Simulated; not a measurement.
Computed results, one entry a study.

```cif
data_ptse2
_symmetry_space_group_name_H-M 'P 1'
_symmetry_Int_Tables_number 1
_cell_length_a 3.7481
_cell_length_b 3.7481
_cell_length_c 29.9272
_cell_angle_alpha 90.000
_cell_angle_beta 90.000
_cell_angle_gamma 120.000
_cell_volume 364.09
loop_
_atom_site_label
_atom_site_type_symbol
_atom_site_fract_x
_atom_site_fract_y
_atom_site_fract_z
_atom_site_occupancy
Pt1 Pt 0.00000 0.00000 0.33414 1
Se2 Se 0.33333 0.66667 0.37786 1
Se3 Se 0.66667 0.33333 0.29043 1
_calc_subject 'PtSe2 monolayer (1T): the cell at rest'
_calc_method 'DFT PBE, scalar-relativistic, plane waves, PAW'
_calc_program 'unnamed code'
_calc_settings_of_one_run 'cutoff 420 eV, 9×9×1 k-mesh, fixed occupations'
_calc_cost '4 runs, 20 s in all on 8 threads of Arm Neoverse V1, shared host (the runs of this entry)'
_calc_notes 'Values taken over the cell’s volume include its vacuum. Spin-orbit coupling is left out, which can matter for the heavy elements here. The starting cell was built on a prototype and not taken from a measurement.'
_calc_space_group_after_relaxation_within_0p01_a 'P-3m1'
_calc_lattice_constant_a '3.748 Å'
_calc_lattice_constant_b '3.748 Å'
_calc_area_per_atom '4.05 Å²'
_calc_gap_on_the_k_mesh '1.39 eV'
```

[Logs are printed without paths, hosts, clocks, repeated set-up lines and the standing remarks that a program may print on its own settings, such as how far it seeks lower states.]

[Hosts, paths, dates, database ids (printed as entryN), source tags and the programs' standing remarks are cut or masked in the printed files.]
